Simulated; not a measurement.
Entries from a set of simulations; values are calculated unless marked as measured.

### Simulated STM of Cr monolayer on Nb(110), started antiferromagnetic

The cell holds 10 atoms: 8 Nb and 2 Cr. Cell: a = 4.667 Å, b = 3.300 Å, c = 26.120 Å, α = 90.0°, β = 90.0°, γ = 90.0°. Vacuum lies along c.

```xyz
10
Lattice="4.6669 0.0000 0.0000 0.0000 3.3000 0.0000 0.0000 0.0000 26.1204" Properties=species:S:1:pos:R:3
Nb    0.0000    0.0000    8.5000
Nb    2.3335    1.6500    8.5000
Nb    0.0000    1.6500   10.8335
Nb    2.3335    0.0000   10.8335
Nb    0.0000    0.0000   13.1814
Nb    2.3335    1.6500   13.1814
Nb    0.0000    1.6500   15.5322
Nb    2.3335    0.0000   15.5322
Cr    0.0000    0.0000   17.6327
Cr    2.3335    1.6500   17.6327
```

| Quantity | Value |
| --- | --- |
| method | plane-wave DFT, PBE, built-in PAW; Tersoff-Hamann images (and 3 further levels or steps) |
| program | unnamed code |
| settings of one run | cutoff 420 eV, 14×18×1 k-mesh, Fermi-Dirac occupations, smearing width 0.05 eV, collinear spin, surface Cr monolayer on Nb(110), started antiferromagnetic, biases (-0.3, -1, -2, 0.3, 1, 2) V, heights (3, 5) Å, starting moments 0 0 0 0 0 0 0 0 3 -3 μB |
| cost | 6 runs, 15 min in all on 8 threads of Arm Neoverse V2, shared host (the runs of this entry) |
| notes | The run is spin-polarised, with a total moment of 0.00 μB a cell (absolute 7.35). The program’s warnings: published levels not confirmed and xc potential rough in thin density. The in-plane cell was held at the value typed in, not relaxed. Spin-orbit coupling is left out. |
| work function | 3.93 eV |
| filled states, sample bias -0.3 V, setpoint the mean density at 3 Å | corrugation 0.040 Å, highest 1.2 Å off the nearest upper atom (Cr) |
| filled states, sample bias -0.3 V, setpoint the mean density at 5 Å | corrugation 0.0087 Å, too flat to name a site |
| filled states, sample bias -1 V, setpoint the mean density at 3 Å | corrugation 0.017 Å, highest 1.2 Å off the nearest upper atom (Cr) |
| filled states, sample bias -1 V, setpoint the mean density at 5 Å | corrugation 0.0070 Å, too flat to name a site |
| filled states, sample bias -2 V, setpoint the mean density at 3 Å | corrugation 0.027 Å, highest 0.9 Å off the nearest upper atom (Nb) |
| filled states, sample bias -2 V, setpoint the mean density at 5 Å | corrugation 0.0099 Å, too flat to name a site |
| empty states, sample bias +0.3 V, setpoint the mean density at 3 Å | corrugation 0.037 Å, highest over Cr |
| empty states, sample bias +0.3 V, setpoint the mean density at 5 Å | corrugation 0.0012 Å, too flat to name a site |
| empty states, sample bias +1 V, setpoint the mean density at 3 Å | corrugation 0.045 Å, highest over Cr |
| empty states, sample bias +1 V, setpoint the mean density at 5 Å | corrugation 0.0019 Å, too flat to name a site |
| empty states, sample bias +2 V, setpoint the mean density at 3 Å | corrugation 0.050 Å, highest over Cr |
| empty states, sample bias +2 V, setpoint the mean density at 5 Å | corrugation 0.0021 Å, too flat to name a site |

The bright spots lie over a site between the upper atoms or, by bias and height, over a point to the side of Nb in the filled states and over Cr in the empty states, with corrugations from 0.0012 to 0.050 Å. Between 3 and 5 Å the density falls as exp(−2κz) with κ from 0.86 to 1.13 Å⁻¹, so the current drops by a factor of 5.6 to 9.6 per ångström.

[Logs are printed without paths, hosts, clocks, repeated set-up lines and the standing remarks that a program may print on its own settings, such as how far it seeks lower states.]

[Hosts, paths, dates, database ids (printed as entryN), source tags and the programs' standing remarks are cut or masked in the printed files.]
